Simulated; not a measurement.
# (AlP)1(ZnS)2 [001] superlattice, started as zinc blende: phonon inputs changed, part 2 of 2

Aim: a phonon run on (AlP)1(ZnS)2 [001] superlattice, started as zinc blende at the usual settings, then tests of other inputs against it.

DFT LDA, scalar-relativistic, plane waves, PAW.

So far. Step 2 (Modes at Γ): Before it was imposed, the acoustic sum rule was missed by 1.4e-4 eV/Å² and the charge sum rule by 0.0037 e. Small misses are needed for a sound result but don't prove that mesh and cutoff are converged. The lowest optical mode is real, 83.2 cm⁻¹.

The structure was built from a prototype and need not be the compound's stable phase.

## Step 3: Test: a typed displacement of 0.08 Å

The change under test: a typed displacement of 0.08 Å. A short step drowns in force noise and a long one picks up anharmonic terms. Against the base run the input also has finite displacements, to which this key belongs, in place of linear response, in the unit cell, no field response and no Raman tensors.

File input.yaml:

```yaml
crystal:
  lattice:
    - [2.6807576479, 2.6807576479, 0.0]
    - [-2.6895959017, 2.6895959017, 0.0]
    - [2.6851767748, -0.0044191269, 7.929756492]
  atoms:
    - { symbol: Al, position: [-0.0036976294, 0.0036976294, 0.0073952589] }
    - { symbol: P, position: [0.4157785524, 0.0842214476, 0.1684428952] }
    - { symbol: S, position: [0.748199944, 0.751800056, 0.503600112] }
    - { symbol: S, position: [0.083695523, 0.416304477, 0.832608954] }
    - { symbol: Zn, position: [0.3357282701, 0.6642717299, 0.3285434599] }
    - { symbol: Zn, position: [0.67029534, 0.32970466, 0.65940932] }
kpoints:
  mp_grid: { grid: [8, 8, 8] }
hamiltonian:
  xc: lda
scf:
  occupations: { method: fixed }
output:
  eigenvalues: true
phonons:
  method: fd
  supercell: [1, 1, 1]
  amplitude: 0.08
```

On the command line:

```sh
dft run input.yaml --threads 8 --pin off --max-ram 14336MiB --backend cpu --events-out ev --progress --plain --runs-dir out
```

Numbers of over 12 decimals in the logs are rounded to 6 here.

What it wrote:

```text
[...]
Crystal: 6 atoms, lattice volume = 114.350 Å³
Basis set: ecut = 420 eV, 2223 PW (Γ)
Bands: 28, of which v1, the nominal top of the filled ones, is band 22 counted from 1 (21 counted from 0)
Symmetry: 4 space group operations
k-points: 95 of 512 (time reversal used)
[...]
SCF iter   1: F=—  HF=-9474.761276 eV  |F-HF|=—  |Δ(HF+E_count)|=         —  Δρ=6.24e-3  dr2=4.41e-2  ethr=1.77e-3  ⟨swp⟩=5.3  Hψ=11473  notcnv=0  defer=348
[...]
SCF iter  10: F=-9474.745737 eV  HF=-9474.745737 eV  |F-HF|=5.46e-11  |Δ(HF+E_count)|=  6.84e-10  Δρ=4.36e-7  dr2=2.70e-10  ethr=2.27e-12  ⟨swp⟩=12.8  Hψ=16102  notcnv=0
SCF 1 converged in 10 iterations: F = -9474.745737 eV  dr2 = 2.70e-10
[...]
Symmetry: 1 space group operations
k-points: 260 of 512 (time reversal used)
[...]
iter 1 solved again at ethr=1.37e-5 eV; its pass at ethr=3.10e-3 eV (dr2=6.02e-3 eV) is discarded
[...]
SCF iter  10: F=-9474.719185 eV  HF=-9474.719185 eV  |F-HF|=7.28e-12  |Δ(HF+E_count)|=  1.46e-11  Δρ=1.17e-7  dr2=2.08e-11  ethr=1.00e-12  ⟨swp⟩=5.1  Hψ=27116  notcnv=0
SCF 2 converged in 10 iterations: F = -9474.719185 eV  dr2 = 2.08e-11
[...]
SCF iter   9: F=-9474.719194 eV  HF=-9474.719194 eV  |F-HF|=2.73e-11  |Δ(HF+E_count)|=  1.40e-10  Δρ=1.70e-7  dr2=2.86e-11  ethr=1.00e-12  ⟨swp⟩=5.0  Hψ=26830  notcnv=0
SCF 3 converged in 9 iterations: F = -9474.719194 eV  dr2 = 2.86e-11
[...]
SCF iter  10: F=-9474.722052 eV  HF=-9474.722052 eV  |F-HF|=1.82e-12  |Δ(HF+E_count)|=  1.82e-12  Δρ=1.22e-7  dr2=2.40e-11  ethr=1.00e-12  ⟨swp⟩=5.0  Hψ=27188  notcnv=0
SCF 4 converged in 10 iterations: F = -9474.722052 eV  dr2 = 2.40e-11
[...]
SCF iter   9: F=-9474.721178 eV  HF=-9474.721178 eV  |F-HF|=5.46e-12  |Δ(HF+E_count)|=  9.09e-12  Δρ=1.13e-7  dr2=2.39e-11  ethr=1.00e-12  ⟨swp⟩=5.1  Hψ=27355  notcnv=0
SCF 5 converged in 9 iterations: F = -9474.721178 eV  dr2 = 2.39e-11
[...]
SCF iter  10: F=-9474.705940 eV  HF=-9474.705940 eV  |F-HF|=1.46e-11  |Δ(HF+E_count)|=  2.00e-11  Δρ=1.63e-7  dr2=3.53e-11  ethr=1.00e-12  ⟨swp⟩=5.4  Hψ=28683  notcnv=0
SCF 6 converged in 10 iterations: F = -9474.705940 eV  dr2 = 3.53e-11
[...]
SCF iter   9: F=-9474.705619 eV  HF=-9474.705619 eV  |F-HF|=1.27e-11  |Δ(HF+E_count)|=  6.00e-11  Δρ=1.06e-7  dr2=1.60e-11  ethr=1.00e-12  ⟨swp⟩=5.2  Hψ=27671  notcnv=0
SCF 7 converged in 9 iterations: F = -9474.705619 eV  dr2 = 1.60e-11
[...]
SCF iter  10: F=-9474.723147 eV  HF=-9474.723147 eV  |F-HF|=3.64e-12  |Δ(HF+E_count)|=  9.64e-11  Δρ=1.30e-7  dr2=2.84e-11  ethr=1.00e-12  ⟨swp⟩=5.0  Hψ=27127  notcnv=0
SCF 8 converged in 10 iterations: F = -9474.723147 eV  dr2 = 2.84e-11
[...]
SCF iter   9: F=-9474.722479 eV  HF=-9474.722479 eV  |F-HF|=1.82e-12  |Δ(HF+E_count)|=  5.46e-12  Δρ=9.89e-8  dr2=2.11e-11  ethr=1.00e-12  ⟨swp⟩=5.8  Hψ=30088  notcnv=0
SCF 9 converged in 9 iterations: F = -9474.722479 eV  dr2 = 2.11e-11
[...]
SCF iter   9: F=-9474.717005 eV  HF=-9474.717005 eV  |F-HF|=3.64e-12  |Δ(HF+E_count)|=  2.46e-10  Δρ=2.22e-7  dr2=8.07e-11  ethr=1.00e-12  ⟨swp⟩=4.0  Hψ=33707  notcnv=0
SCF 10 converged in 9 iterations: F = -9474.717005 eV  dr2 = 8.07e-11
[...]
SCF iter   9: F=-9474.717746 eV  HF=-9474.717746 eV  |F-HF|=9.09e-12  |Δ(HF+E_count)|=  1.27e-11  Δρ=6.85e-8  dr2=7.39e-12  ethr=1.00e-12  ⟨swp⟩=5.0  Hψ=27151  notcnv=0
SCF 11 converged in 9 iterations: F = -9474.717746 eV  dr2 = 7.39e-12
[...]
SCF iter  10: F=-9474.710417 eV  HF=-9474.710417 eV  |F-HF|=3.64e-12  |Δ(HF+E_count)|=  1.09e-11  Δρ=1.33e-7  dr2=2.75e-11  ethr=1.00e-12  ⟨swp⟩=5.1  Hψ=27336  notcnv=0
SCF 12 converged in 10 iterations: F = -9474.710417 eV  dr2 = 2.75e-11
[...]
SCF iter   9: F=-9474.711288 eV  HF=-9474.711288 eV  |F-HF|=0.00e0  |Δ(HF+E_count)|=  7.28e-12  Δρ=6.16e-8  dr2=5.99e-12  ethr=1.00e-12  ⟨swp⟩=5.0  Hψ=26827  notcnv=0
SCF 13 converged in 9 iterations: F = -9474.711288 eV  dr2 = 5.99e-12
SCF converged after 10 iterations
Free energy (F): -9474.745737 eV
[...]
Internal energy: -9474.745737 eV  (E = F + TS)
E sigma→0 (E₀):  -9474.745737 eV
Fermi energy:    6.468211 eV
[...]
--- Forces (eV/Å), atoms counted from 1 ---
  atom   1  Al    -0.00000000    -0.00000000     0.00036424
  atom   2  P     -0.00000000     0.00000000    -0.00050338
  atom   3  S     -0.00000000     0.00000000    -0.00039579
  atom   4  S      0.00000000     0.00000000    -0.00026179
  atom   5  Zn     0.00000000    -0.00000000     0.00037650
  atom   6  Zn     0.00000000    -0.00000000     0.00040586
  max |Σ_I F_I| component: 1.44e-5 eV/Å
--- Band table (eV; the first three rows and the last of 95) ---
  k-point 0: bands = [... 18 lower, 4.2201, 5.8744, 5.8966, 6.4158, 7.9302, 8.6838, 9.0302, 9.6535, ... 2 higher]
  k-point 1: bands = [... 18 lower, 4.2813, 5.6906, 5.8418, 6.3778, 8.0200, 8.7195, 9.0728, 9.6399, ... 2 higher]
  k-point 2: bands = [... 18 lower, 4.4745, 5.2679, 5.6930, 6.2840, 8.0937, 8.8849, 9.1610, 9.7587, ... 2 higher]
  k-point 94: bands = [... 18 lower, 3.0374, 3.0513, 3.8638, 4.1233, 8.4829, 8.9285, 9.5353, 9.7158, ... 2 higher]
--- Phonons: 12 displaced members + reference (amplitude 0.08 Å, Σ member SCF iterations 113) ---
  symmetry images taken by strict's conditions (phonons.symmetry_images: auto; settled by no image being taken that strict refuses)
  ASR residual: 4.244e-3 → 0.000e0 eV/Å²; symmetrization residual: 2.750e-3 eV/Å²
  largest component of a force at the reference: 5.0e-4 eV/Å
  ASR residual per site (eV/Å²): 2.34e-3 3.88e-3 3.40e-3 1.67e-3 4.24e-3 4.00e-3
[...]
density of states and harmonic sums: on the 17×17×8 q-mesh, interpolated from the force constants of a 1×1×1 supercell (no non-analytic term)
  largest difference from the sums on the solved wave vectors: F 3.68e-1 eV, S 6.27e-4 and C_V 2.58e-4 eV/K
  zero-point energy: 0.272700 eV/cell   skipped modes (ω ≤ 0): 3   left out of the sums: 7.21e-5 of the cell's modes: C_V's classical limit lies that fraction below 3 k_B per atom; for a crystal, a wire or a layer, F and S can be off by more, and a phonons.interpolated_qmesh denser along its periods is the remedy for the sampling
```

Wall time 87 s (8 threads of Intel Xeon Platinum 8488C (Sapphire Rapids), shared host); peak memory 1.1 GiB; 11 min of CPU time.

This step gave:

```yaml
sum_rule_residual_before_enforcement: 0.004244 eV/Å²
highest_optical_mode_at_the_zone_centre_no_lo_to_term: 489.7 cm⁻¹
lowest_optical_zone_centre_mode: 82.04 cm⁻¹
```

Without the LO-TO term. Patterns of degenerate modes are one choice out of their space. Modes at Γ, with each element's share of the kinetic energy:

| mode | frequency (cm⁻¹) | symmetry | Al % | P % | S % | Zn % |
| --- | --- | --- | --- | --- | --- | --- |
| 1 | 0.0 | acoustic | 11 | 12 | 25 | 52 |
| 2 | 0.0 | acoustic | 11 | 12 | 25 | 52 |
| 3 | 0.0 | acoustic | 11 | 12 | 25 | 52 |
| 4 | 82.0 | B1 | 0 | 0 | 17 | 83 |
| 5 | 88.7 | B2 | 0 | 13 | 11 | 76 |
| 6 | 110.3 | B1 | 37 | 38 | 2 | 24 |
| 7 | 110.7 | B2 | 42 | 2 | 36 | 20 |
| 8 | 181.0 | A1 | 1 | 7 | 4 | 88 |
| 9 | 223.9 | A1 | 20 | 15 | 32 | 33 |
| 10 | 259.2 | B1 | 1 | 1 | 74 | 24 |
| 11 | 283.3 | B1 | 0 | 1 | 82 | 17 |
| 12 | 307.2 | A1 | 4 | 0 | 80 | 16 |
| 13 | 329.3 | B2 | 35 | 1 | 54 | 10 |
| 14 | 338.9 | A1 | 2 | 38 | 49 | 11 |
| 15 | 343.8 | B2 | 11 | 0 | 72 | 16 |
| 16 | 361.6 | B2 | 0 | 73 | 2 | 26 |
| 17 | 454.2 | A1 | 62 | 28 | 10 | 0 |
| 18 | 489.7 | B1 | 51 | 48 | 0 | 0 |

With finite displacements and a typed displacement of 0.08 Å in place of linear response, the modes at Γ move by up to 1.7 cm⁻¹.

## Step 4: Outcome

* highest optical mode at the zone centre (no LO-TO term), base: 489 cm⁻¹
* lowest optical zone-centre mode, base: 83.2 cm⁻¹
* highest optical mode at the zone centre (no LO-TO term), a typed displacement of 0.08 Å: 490 cm⁻¹
* lowest optical zone-centre mode, a typed displacement of 0.08 Å: 82.0 cm⁻¹

In words: With finite displacements and a typed displacement of 0.08 Å in place of linear response, the modes at Γ move by up to 1.7 cm⁻¹. With the field response the log warns that the k mesh is coarse for the force constants too, so the frequencies may not be converged. The starting cell was built on a prototype and not taken from a measurement, so the phase need not exist. These are harmonic frequencies at zero temperature: anharmonic shifts, linewidths and thermal expansion are left out.

[Logs are printed without paths, hosts, clocks, repeated set-up lines and the standing remarks that a program may print on its own settings, such as how far it seeks lower states.]

[Hosts, paths, dates, database ids (printed as entryN), source tags and the programs' standing remarks are cut or masked in the printed files.]
